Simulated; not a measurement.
# NbTe2 monolayer (2H): following an unstable mode, part 2 of 2

Aim: this structure of NbTe2 monolayer (2H) is to be tested for unstable modes, and one is followed downhill.

DFT PBEsol, scalar-relativistic, plane waves, PAW; PAW set soft_1.

So far, highest frequency on the path or at a solved wavevector (cm⁻¹): step 2 (the dispersion) 255. Also lowest frequency on the path (cm⁻¹): step 2 -86.9.

### Step 5. Energy along the mode, all amplitudes (two of the runs are shown above)

An imaginary frequency means negative curvature, so the energy should fall and then rise again as anharmonic terms take over.

Numbers from this step:

```yaml
depth_at_the_lowest_point_sampled: 0.58 meV/atom
largest_atomic_shift_at_that_point: 0.08 Å
```

The energy from the parent by largest atomic shift:

```
largest atomic shift (Å)  energy from the parent (meV/atom)
                  0.0000                                  0
                  0.0400                             -0.305
                  0.0800                              -0.58
                  0.1400                               1.75
                  0.2200                               16.7
```

Displacement at unit largest shift by atom:

```
atom  x (Å)  y (Å)  z (Å)  size
 Nb1   0.94   0.34   0.00  1.00
 Nb2  -0.18   0.98   0.00  1.00
 Nb3  -0.94  -0.34   0.00  1.00
 Nb4   0.18  -0.98   0.00  1.00
 Te5   0.18  -0.18  -0.17  0.31
 Te6  -0.25   0.07   0.17  0.31
 Te7  -0.18   0.18   0.17  0.31
 Te8   0.25  -0.07  -0.17  0.31
 Te9   0.18  -0.18   0.17  0.31
Te10  -0.25   0.07  -0.17  0.31
Te11  -0.18   0.18  -0.17  0.31
Te12   0.25  -0.07   0.17  0.31
```

The lowest of the steps tried is at 0.08 Å, 0.58 meV/atom below the parent; the bottom of the well need not coincide with a step.

### Step 6. Relaxing from the distorted cell

Starting from the lowest point found, all atoms and the cell are let go, so that strain and other modes of the same symmetry can join in.

Contents of input.yaml:

```yaml
crystal:
  lattice:
    - [5.428519215, -3.1341570301, 0.0]
    - [3.61901281, 6.2683140602, 0.0]
    - [0.0, 0.0, 31.0]
  atoms:
    - { symbol: Nb, position: [0.8415716686, 0.2584415868, 0.3225806452] }
    - { symbol: Nb, position: [0.325094998, 0.5084415868, 0.3225806452] }
    - { symbol: Nb, position: [0.825094998, 0.7415584132, 0.3225806452] }
    - { symbol: Nb, position: [0.3415716686, -0.0084415868, 0.3225806452] }
    - { symbol: Te, position: [0.1698731008, 0.2492645181, 0.3815723601] }
    - { symbol: Te, position: [0.6634602326, 0.4992645181, 0.382462358] }
    - { symbol: Te, position: [0.1634602326, 0.7507354819, 0.382462358] }
    - { symbol: Te, position: [0.6698731008, 0.0007354819, 0.3815723601] }
    - { symbol: Te, position: [0.1698731008, 0.2492645181, 0.2635889303] }
    - { symbol: Te, position: [0.6634602326, 0.4992645181, 0.2626989324] }
    - { symbol: Te, position: [0.1634602326, 0.7507354819, 0.2626989324] }
    - { symbol: Te, position: [0.6698731008, 0.0007354819, 0.2635889303] }
  periodic: [true, true, false]
kpoints:
  mp_grid: { grid: [6, 6, 1] }
hamiltonian:
  xc: pbesol
  pseudopotentials: { kind: paw, paw: { folder: soft_1 }, xc_functional: pbe }
scf:
  occupations: { method: methfessel_paxton, width: 0.2 }
output:
  forces: true
  stress: true
  eigenvalues: true
  write_density: true
  write_potential: true
  elf: true
  volumetric_format: npy
relax:
  adjacent_minimum: "off"
  f_tol: 0.002
  max_steps: 120
  cell: { stress_2d_tol: 0.005 }
```

On the command line:

```
> dft run input.yaml --threads 8 --pin off --max-ram 16384MiB --backend cpu --events-out ev --progress --plain --runs-dir out
```

Numbers of over 12 decimals in the logs are rounded to 6 here.

The log of the run:

```text
[...]
Crystal: 12 atoms, lattice volume = 1406.477 Å³
Basis set: ecut = 420 eV, 27463 PW (Γ), exchange–correlation on 90×100×432 points (8 copies of the dense FFT grid, shifted against one another)
Bands: 108, of which v1, the nominal top of the filled ones, is band 90 counted from 1 (89 counted from 0)
Symmetry: 4 space group operations
[...]
k-points: 16 of 36 (time reversal used)
[...]
SCF iter   1: F=—  HF=-73203.028815 eV  |F-HF|=—  |Δ(HF+E_count)|=         —  Δρ=2.36e-2  dr2=1.25e1  ethr=3.10e-3  ⟨swp⟩=13.7  Hψ=9939  notcnv=0
[...]
SCF iter  10: F=-73199.570435 eV  HF=-73199.570435 eV  |F-HF|=2.47e-8  |Δ(HF+E_count)|=   1.90e-7  S|Δr|=    0.00e0  Δρ=1.44e-6  dr2=7.96e-8  ethr=5.56e-11  ⟨swp⟩=30.1  Hψ=20467  notcnv=0
SCF 1 converged in 10 iterations: F = -73199.570435 eV  dr2 = 7.96e-8
[...]
relax step   1: F+E_penalty+E_count = -73199.57043467 eV  Δ(F+E_penalty+E_count) = +0.000e0 eV  max|allowed force component| = 1.587e-1 eV/Å  Δτ_max = 0.0000 Å  P = -0.200 N/m  Ω = 1406.477 Å³  fix = [c, alpha, beta]  reactions: c -0.000 N/m  (10 SCF iters, dr2 threshold 1.00e-7 eV, accepted)
Crystal: 12 atoms, lattice volume = 1387.451 Å³
Basis set: ecut = 420 eV, 27075 PW (Γ), exchange–correlation on 90×100×432 points (8 copies of the dense FFT grid, shifted against one another)
[...]
iter 1 solved again at ethr=9.32e-6 eV; its pass at ethr=3.10e-3 eV (dr2=1.68e-2 eV) is discarded
[...]
SCF iter   6: F=-73199.573004 eV  HF=-73199.573004 eV  |F-HF|=9.56e-8  |Δ(HF+E_count)|=   4.96e-7  S|Δr|=    0.00e0  Δρ=3.65e-6  dr2=4.84e-7  ethr=6.67e-10  ⟨swp⟩=23.8  Hψ=20204  notcnv=0
SCF 2 converged in 6 iterations: F = -73199.573004 eV  dr2 = 4.84e-7
[...]
relax step   2: F+E_penalty+E_count = -73199.57300429 eV  Δ(F+E_penalty+E_count) = -2.570e-3 eV  max|allowed force component| = 1.946e-1 eV/Å  Δτ_max = 0.0343 Å  P = -0.271 N/m  Ω = 1387.451 Å³  energy of the carried Pulay correction = +8.549e-4 eV  fix = [c, alpha, beta]  reactions: c -0.000 N/m  (6 SCF iters, dr2 threshold 1.20e-6 eV, accepted)
Crystal: 12 atoms, lattice volume = 1389.991 Å³
Basis set: ecut = 420 eV, 27131 PW (Γ), exchange–correlation on 90×100×432 points (8 copies of the dense FFT grid, shifted against one another)
[...]
SCF iter   6: F=-73199.584899 eV  HF=-73199.584899 eV  |F-HF|=1.15e-7  |Δ(HF+E_count)|=   6.29e-7  S|Δr|=    0.00e0  Δρ=1.86e-6  dr2=6.86e-8  ethr=6.67e-10  ⟨swp⟩=15.2  Hψ=14891  notcnv=0
SCF 3 converged in 6 iterations: F = -73199.584899 eV  dr2 = 6.86e-8
[...]
relax step   3: F+E_penalty+E_count = -73199.58489950 eV  Δ(F+E_penalty+E_count) = -1.190e-2 eV  max|allowed force component| = 1.440e-1 eV/Å  Δτ_max = 0.0152 Å  P = -0.072 N/m  Ω = 1389.991 Å³  energy of the carried Pulay correction = +7.396e-4 eV  fix = [c, alpha, beta]  reactions: c -0.000 N/m  (6 SCF iters, dr2 threshold 1.20e-6 eV, accepted)
[... from here on, the SCF cycles and remarks between the steps are left out ...]
relax step   4: F+E_penalty+E_count = -73199.59099776 eV  Δ(F+E_penalty+E_count) = -6.098e-3 eV  max|allowed force component| = 1.338e-1 eV/Å  Δτ_max = 0.0161 Å  P = -0.011 N/m  Ω = 1387.289 Å³  energy of the carried Pulay correction = +8.622e-4 eV  fix = [c, alpha, beta]  reactions: c -0.000 N/m  (6 SCF iters, dr2 threshold 1.20e-6 eV, accepted)
relax step   5: F+E_penalty+E_count = -73199.34046121 eV  Δ(F+E_penalty+E_count) = +2.505e-1 eV  max|allowed force component| = 1.458e0 eV/Å  Δτ_max = 0.1851 Å  P = +1.407 N/m  Ω = 1348.408 Å³  energy of the carried Pulay correction = +2.672e-3 eV  fix = [c, alpha, beta]  (9 SCF iters, dr2 threshold 1.12e-6 eV, rejected (line search))
relax step   6: F+E_penalty+E_count = -73199.59712955 eV  Δ(F+E_penalty+E_count) = -6.132e-3 eV  max|allowed force component| = 1.137e-1 eV/Å  Δτ_max = 0.0155 Å  P = -0.034 N/m  Ω = 1383.997 Å³  energy of the carried Pulay correction = +1.012e-3 eV  fix = [c, alpha, beta]  reactions: c -0.000 N/m  (14 SCF iters, accepted)
relax step   7: F+E_penalty+E_count = -73199.60172560 eV  Δ(F+E_penalty+E_count) = -4.596e-3 eV  max|allowed force component| = 1.057e-1 eV/Å  Δτ_max = 0.0460 Å  P = -0.077 N/m  Ω = 1372.762 Å³  energy of the carried Pulay correction = +1.528e-3 eV  fix = [c, alpha, beta]  reactions: c -0.000 N/m  (6 SCF iters, dr2 threshold 8.08e-7 eV, accepted)
relax step   8: F+E_penalty+E_count = -73199.60484946 eV  Δ(F+E_penalty+E_count) = -3.124e-3 eV  max|allowed force component| = 4.555e-2 eV/Å  Δτ_max = 0.0175 Å  P = +0.013 N/m  Ω = 1376.360 Å³  energy of the carried Pulay correction = +1.362e-3 eV  fix = [c, alpha, beta]  reactions: c +0.000 N/m  (6 SCF iters, dr2 threshold 6.98e-7 eV, accepted)
relax step   9: F+E_penalty+E_count = -73199.60549898 eV  Δ(F+E_penalty+E_count) = -6.495e-4 eV  max|allowed force component| = 1.283e-2 eV/Å  Δτ_max = 0.0053 Å  P = -0.039 N/m  Ω = 1375.313 Å³  energy of the carried Pulay correction = +1.411e-3 eV  fix = [c, alpha, beta]  reactions: c -0.000 N/m  (5 SCF iters, dr2 threshold 1.30e-7 eV, accepted)
relax step  10: F+E_penalty+E_count = -73199.60572231 eV  Δ(F+E_penalty+E_count) = -2.233e-4 eV  max|allowed force component| = 2.519e-2 eV/Å  Δτ_max = 0.0061 Å  P = +0.011 N/m  Ω = 1373.045 Å³  energy of the carried Pulay correction = +1.515e-3 eV  fix = [c, alpha, beta]  reactions: c +0.000 N/m  (6 SCF iters, dr2 threshold 1.03e-8 eV, accepted)
relax step  11: F+E_penalty+E_count = -73199.60581454 eV  Δ(F+E_penalty+E_count) = -9.223e-5 eV  max|allowed force component| = 6.254e-3 eV/Å  Δτ_max = 0.0027 Å  P = -0.003 N/m  Ω = 1373.524 Å³  energy of the carried Pulay correction = +1.493e-3 eV  fix = [c, alpha, beta]  reactions: c -0.000 N/m  (5 SCF iters, dr2 threshold 3.97e-8 eV, accepted)
relax step  12: F+E_penalty+E_count = -73199.60585929 eV  Δ(F+E_penalty+E_count) = -4.475e-5 eV  max|allowed force component| = 3.227e-3 eV/Å  Δτ_max = 0.0016 Å  P = -0.001 N/m  Ω = 1373.403 Å³  energy of the carried Pulay correction = +1.499e-3 eV  fix = [c, alpha, beta]  reactions: c -0.000 N/m  (6 SCF iters, dr2 threshold 2.44e-9 eV, accepted)
relax step  13: F+E_penalty+E_count = -73199.60588961 eV  Δ(F+E_penalty+E_count) = -3.032e-5 eV  max|allowed force component| = 3.207e-3 eV/Å  Δτ_max = 0.0015 Å  P = -0.002 N/m  Ω = 1373.096 Å³  energy of the carried Pulay correction = +1.513e-3 eV  fix = [c, alpha, beta]  reactions: c -0.000 N/m  (8 SCF iters, dr2 threshold 6.51e-10 eV, accepted)
relax step  14: F+E_penalty+E_count = -73199.60589645 eV  Δ(F+E_penalty+E_count) = -6.842e-6 eV  max|allowed force component| = 8.035e-4 eV/Å  Δτ_max = 0.0005 Å  P = +0.000 N/m  Ω = 1373.001 Å³  energy of the carried Pulay correction = +1.517e-3 eV  fix = [c, alpha, beta]  reactions: c +0.000 N/m  (6 SCF iters, dr2 threshold 6.43e-10 eV, accepted)
[...]
SCF iter   7: F=-73199.604394 eV  HF=-73199.604394 eV  |F-HF|=2.18e-10  |Δ(HF+E_count)|=  1.60e-10  S|Δr|=    0.00e0  Δρ=3.17e-9  dr2=1.23e-13  ethr=1.00e-12  ⟨swp⟩=11.8  Hψ=12297  notcnv=0
SCF 15 converged in 7 iterations: F = -73199.604394 eV  dr2 = 1.23e-13
relax step  15: F+E_penalty+E_count = -73199.60439430 eV  Δ(F+E_penalty+E_count) = +1.502e-3 eV  max|allowed force component| = 7.888e-4 eV/Å  Δτ_max = 0.0000 Å  P = -0.000 N/m  Ω = 1373.001 Å³  fix = [c, alpha, beta]  reactions: c -0.000 N/m  stress off target by 5.49e-4 N/m on what of the cell is left free  SCF on the basis re-selected at this cell (its energy is not comparable with the rows above)  (7 SCF iters)
basis re-selected at this cell: Δ(F+E_penalty+E_count) = +1.502e-3 eV, ΔP = -0.001 N/m vs the last step (what re-selecting the basis moved, of the pressure what is left beyond the Pulay correction that the steps carried, after the strain that the cell walked since its last selection, with what the two solves' SCF thresholds leave and, on support functions, any second-order correction that the steps lacked; it is no m [...]
SCF converged after 7 iterations
[...]
Free energy (F): -73199.604394 eV
[...]
Internal energy: -73199.624770 eV  (E = F + TS)
E sigma→0 (E₀):  -73199.609488 eV
Entropy (-TS):   0.020376 eV (1.698 meV/atom)
Fermi energy:    -4.948260 eV
[...]
--- Forces (eV/Å), atoms counted from 1 ---
  atom   1  Nb    -0.00018719    -0.00015791     0.00000000
  atom   2  Nb     0.00018105     0.00078879     0.00000000
  atom   3  Nb    -0.00059259    -0.00055119     0.00000000
  atom   4  Nb     0.00004316     0.00024107     0.00000000
  atom   5  Te    -0.00011118     0.00007876    -0.00000026
  atom   6  Te     0.00061541     0.00047383     0.00009096
  atom   7  Te    -0.00010265    -0.00076988     0.00009096
  atom   8  Te    -0.00012380     0.00005690    -0.00000026
  atom   9  Te    -0.00011118     0.00007876     0.00000026
  atom  10  Te     0.00061541     0.00047383    -0.00009096
  atom  11  Te    -0.00010265    -0.00076988    -0.00009096
  atom  12  Te    -0.00012380     0.00005690     0.00000026
  max |Σ_I F_I| component: 9.07e-9 eV/Å
--- 2D stress c σ (N/m, compression-positive) ---
       -0.000463      -0.000050      -0.000000
       -0.000050      -0.000521       0.000000
       -0.000000       0.000000      -0.000000
  P = ½ c Tr σ = -0.0005 N/m
--- Band table (eV; the first three rows and the last of 16) ---
  k-point 0: bands = [... 86 lower, -5.2867, -5.1488, -5.1206, -5.0972, -4.7689, -4.6989, -3.1986, -2.9953, ... 14 higher]
  k-point 1: bands = [... 86 lower, -5.2412, -5.1945, -5.1608, -4.9853, -4.7802, -4.5739, -3.3731, -3.0337, ... 14 higher]
  k-point 2: bands = [... 86 lower, -5.6630, -5.2987, -5.2066, -4.8700, -4.7676, -4.4425, -3.4438, -3.1346, ... 14 higher]
  k-point 15: bands = [... 86 lower, -5.8718, -5.8718, -5.3620, -5.3620, -4.6907, -4.6907, -3.5762, -3.5762, ... 14 higher]
  ° read free of the cell's end (the report's vacuum.weakly_bound_levels)
--- Relaxed structure (14 steps of the walk, 13 accepted, 1 SCFs on fresh bases) ---
  F+E_penalty+E_count = -73199.60439430 eV   max|allowed force component| = 7.888e-4 eV/Å   (the final SCF, on the basis selected at the relaxed cell)
  cell:  # Å, volume = 1373.0011 Å³
    - [5.333377, -3.079227, 0]
    - [3.595899, 6.228280, 0]
    - [0, 0, 31.0]
  atoms:
    - { symbol: Nb, position: [0.846982, 0.256278, 0.3225806452] }
    - { symbol: Nb, position: [0.317886, 0.518278, 0.3225806452] }
    - { symbol: Nb, position: [0.817886, 0.731722, 0.3225806452] }
    - { symbol: Nb, position: [0.346982, -0.00627835, 0.3225806452] }
    - { symbol: Te, position: [0.173017, 0.250143, 0.382426] }
    - { symbol: Te, position: [0.661216, 0.498115, 0.383735] }
    - { symbol: Te, position: [0.161216, 0.751885, 0.383735] }
    - { symbol: Te, position: [0.673017, -0.000142718, 0.382426] }
    - { symbol: Te, position: [0.173017, 0.250143, 0.262735] }
    - { symbol: Te, position: [0.661216, 0.498115, 0.261426] }
    - { symbol: Te, position: [0.161216, 0.751885, 0.261426] }
    - { symbol: Te, position: [0.673017, -0.000142718, 0.262735] }
```

Wall time 11 min (8 threads of Arm Neoverse V2, shared host); peak memory 5.9 GiB.

The steps of the relaxation:

```
step  energy less that of the first step (eV)  largest force component (eV/Å)  volume (Å³)
   1                                   0.0000                          0.1587      1406.48
   2                                  -0.0026                          0.1946      1387.45
   3                                  -0.0145                          0.1440      1389.99
   4                                  -0.0206                          0.1338      1387.29
   5                                   0.2300                          1.4583      1348.41
   6                                  -0.0267                          0.1137      1384.00
   7                                  -0.0313                          0.1057      1372.76
   8                                  -0.0344                          0.0456      1376.36
   9                                  -0.0351                          0.0128      1375.31
  10                                  -0.0353                          0.0252      1373.05
  11                                  -0.0354                          0.0063      1373.52
  12                                  -0.0354                          0.0032      1373.40
  13                                  -0.0355                          0.0032      1373.10
  14                                  -0.0355                          0.0008      1373.00
 15*                                  -0.0340                          0.0008      1373.00
```

Relaxation steps marked * repeat the geometry before them on a plane-wave basis chosen anew for their cell, so energy and pressure can jump there. Relaxation step 5 was tried and not accepted.

Forces are held to the 4 operations that the run works with; a distortion that breaks them can't arise in this run.

```
cell as run  before  after  change
      a (Å)   6.268  6.158  -1.8 %
      b (Å)   7.238  7.192  -0.6 %
```

The atoms that moved most (Å, along periodic axes as changes of fractional coordinates times the final cell, across vacuum about the mean position):

```
atom      dx      dy      dz  length
 Nb3  -0.074  -0.039   0.000   0.084
 Nb2  -0.003   0.083   0.000   0.084
Te10  -0.016   0.000  -0.039   0.043
Te11  -0.008   0.014  -0.039   0.043
 Te6  -0.016   0.000   0.039   0.043
 Te7  -0.008   0.014   0.039   0.043
 Nb1   0.021  -0.030   0.000   0.037
 Nb4   0.037  -0.003   0.000   0.037
```

Final coordinates:

```xyz
12
Lattice="5.3334 -3.0792 0.0000 3.5959 6.2283 0.0000 0.0000 0.0000 31.0000" Properties=species:S:1:pos:R:3
Nb    5.4388   -1.0119   10.0000
Nb    3.5591    2.2491   10.0000
Nb    6.9933    2.0389   10.0000
Nb    1.8280   -1.1075   10.0000
Te    1.8223    1.0252   11.8552
Te    5.3177    1.0664   11.8958
Te    3.5635    4.1865   11.8958
Te    3.5889   -2.0733   11.8552
Te    1.8223    1.0252    8.1448
Te    5.3177    1.0664    8.1042
Te    3.5635    4.1865    8.1042
Te    3.5889   -2.0733    8.1448
```

Numbers from this step:

| Quantity | Value |
| --- | --- |
| area per atom | 3.691 Å² |

ELF in the ac plane at fractional y = 0.250, with atoms of Nb and Te within 0.2 Å of it. It is the smooth field of the valence electrons, not physical close to the nuclei.

Ten even steps from '0' (0.00) to '9' (0.77), each cell a mean:
```
00000000000000000
00000000000000000
00000000000000000
00000000000000000
00000000000000000
00000000000000000
00000000000000000
00000000000000000
00000000000000000
00000000000000000
00000000000000000
00000000000000000
01222100000000000
69999841000000002
74223673001121136
55445653122235556
44444543221157567
74112563111222237
89889961000000014
24555300000000000
00000000000000000
00000000000000000
00000000000000000
00000000000000000
```
Columns run along a (6.2 Å), rows up along c (31.0 Å). Atoms in or near the plane, at fractional coordinates: Nb at (0.85, 0.32), Te at (0.17, 0.38), Te at (0.17, 0.26).

Electrostatic potential energy in the ac plane at fractional y = 0.250, with atoms of Nb and Te within 0.2 Å of it. With pseudopotentials it is smooth inside the atoms' cores, unlike the true potential.

Values in eV, 13 rows by 16 columns, each cell a mean:
```
  0   0   0   0   0   0   0   0   0   0   0   0   0   0   0   0
  0   0   0   0   0   0   0   0   0   0   0   0   0   0   0   0
  0   0   0   0   0   0   0   0   0   0   0   0   0   0   0   0
  0   0   0   0   0   0   0   0   0   0   0   0   0   0   0   0
  0   0   0   0   0   0   0   0   0   0   0   0   0   0   0   0
  0   0   0   0   0   0   0   0   0   0   0   0   0   0   0   0
  0   0   0   0   0   0   0   0   0   0   0   0   0   0   0   0
 -7 -12  -9  -9 -12  -8  -2  -1  -1  -1  -1  -1  -1  -1  -1  -2
-15 -14 -11 -10 -13  -8  -3  -2  -1  -2  -6 -14 -20 -22 -21 -20
-14 -23 -16 -16 -22 -14  -4  -2  -1  -2  -3  -4  -7  -8  -8  -8
 -1  -1  -1  -1  -1  -1   0   0   0   0   0   0   0   0   0   0
  0   0   0   0   0   0   0   0   0   0   0   0   0   0   0   0
  0   0   0   0   0   0   0   0   0   0   0   0   0   0   0   0
```
Columns run along a (6.2 Å; values clipped at the 3rd and 97th percentile), rows up along c (31.0 Å). Atoms in or near the plane, at fractional coordinates: Nb at (0.85, 0.32), Te at (0.17, 0.38), Te at (0.17, 0.26).

Valence density in the ac plane at fractional y = 0.250, with atoms of Nb and Te within 0.2 Å of it. It is the smooth field of the valence electrons, not physical close to the nuclei.

Values in units of 1e0 e/Å³, 13 rows by 16 columns, each cell a mean:
```
0.0 0.0 0.0 0.0 0.0 0.0 0.0 0.0 0.0 0.0 0.0 0.0 0.0 0.0 0.0 0.0
0.0 0.0 0.0 0.0 0.0 0.0 0.0 0.0 0.0 0.0 0.0 0.0 0.0 0.0 0.0 0.0
0.0 0.0 0.0 0.0 0.0 0.0 0.0 0.0 0.0 0.0 0.0 0.0 0.0 0.0 0.0 0.0
0.0 0.0 0.0 0.0 0.0 0.0 0.0 0.0 0.0 0.0 0.0 0.0 0.0 0.0 0.0 0.0
0.0 0.0 0.0 0.0 0.0 0.0 0.0 0.0 0.0 0.0 0.0 0.0 0.0 0.0 0.0 0.0
0.0 0.0 0.0 0.0 0.0 0.0 0.0 0.0 0.0 0.0 0.0 0.0 0.0 0.0 0.0 0.0
0.0 0.0 0.0 0.0 0.0 0.0 0.0 0.0 0.0 0.0 0.0 0.0 0.0 0.0 0.0 0.0
0.2 1.0 3.0 3.1 1.1 0.3 0.1 0.0 0.0 0.0 0.0 0.0 0.0 0.0 0.0 0.1
0.5 1.0 2.7 2.7 1.0 0.3 0.1 0.1 0.1 0.1 0.2 0.5 1.8 2.6 2.5 1.3
0.5 1.8 5.5 5.6 2.0 0.5 0.2 0.1 0.1 0.1 0.1 0.2 0.3 0.4 0.4 0.3
0.0 0.0 0.1 0.1 0.0 0.0 0.0 0.0 0.0 0.0 0.0 0.0 0.0 0.0 0.0 0.0
0.0 0.0 0.0 0.0 0.0 0.0 0.0 0.0 0.0 0.0 0.0 0.0 0.0 0.0 0.0 0.0
0.0 0.0 0.0 0.0 0.0 0.0 0.0 0.0 0.0 0.0 0.0 0.0 0.0 0.0 0.0 0.0
```
Columns run along a (6.2 Å), rows up along c (31.0 Å). Atoms in or near the plane, at fractional coordinates: Nb at (0.85, 0.32), Te at (0.17, 0.38), Te at (0.17, 0.26).

The distorted start has space group Pmc2_1; the relaxation ends in Pmc2_1.

### Step 7. What came out

| Property | Result |
| --- | --- |
| unstable mode of the parent | q = (0.25, 0.25, 0), 40i cm⁻¹ |
| depth at the lowest point sampled | 0.58 meV/atom |
| largest atomic shift at that point | 0.08 Å |
| space group reached (within 0.01 Å) | Pmc2_1 |
| energy gained over the parent (first relaxation, on the mesh of the frozen mode) | 4.33 meV/atom |
| area per atom, phase reached | 3.69 Å² |

Along this mode the structure falls into Pmc2_1, 4.33 meV/atom below the parent. At the parent's cell the well is 0.58 meV/atom deep on the steps tried, with its lowest point at a shift of 0.08 Å. Relaxing atoms and cell changes the gain by +3.75 meV/atom against the lowest step (energies at zero smearing). Most of the total comes from this relaxation. The modes of the phase reached were not computed on this path. How so shallow a well moves with the k mesh was not tested. Of the 2 patterns followed to their end from this parent, this one reaches the lowest energy. Each path keeps the symmetry of its pattern, so a lower phase may lie along a pattern not tried. With no gap, or one that is small against the smearing, the frequencies hang on the k mesh and the smearing, most of all near Kohn anomalies. The phonon runs are without spin polarisation, although the cell has an odd electron count. In a sheet or slab the interpolated bending branch near Γ is rough, since the rotational sum rule isn't imposed. Spin-orbit coupling is left out, which can matter for the heavy elements here. The PAW files were made for PBE and serve the other functionals too. The starting cell was built on a prototype and not taken from a measurement.

[Logs are printed without paths, hosts, clocks, repeated set-up lines and the standing remarks that a program may print on its own settings, such as how far it seeks lower states.]

[Hosts, paths, dates, database ids (printed as entryN), source tags and the programs' standing remarks are cut or masked in the printed files.]
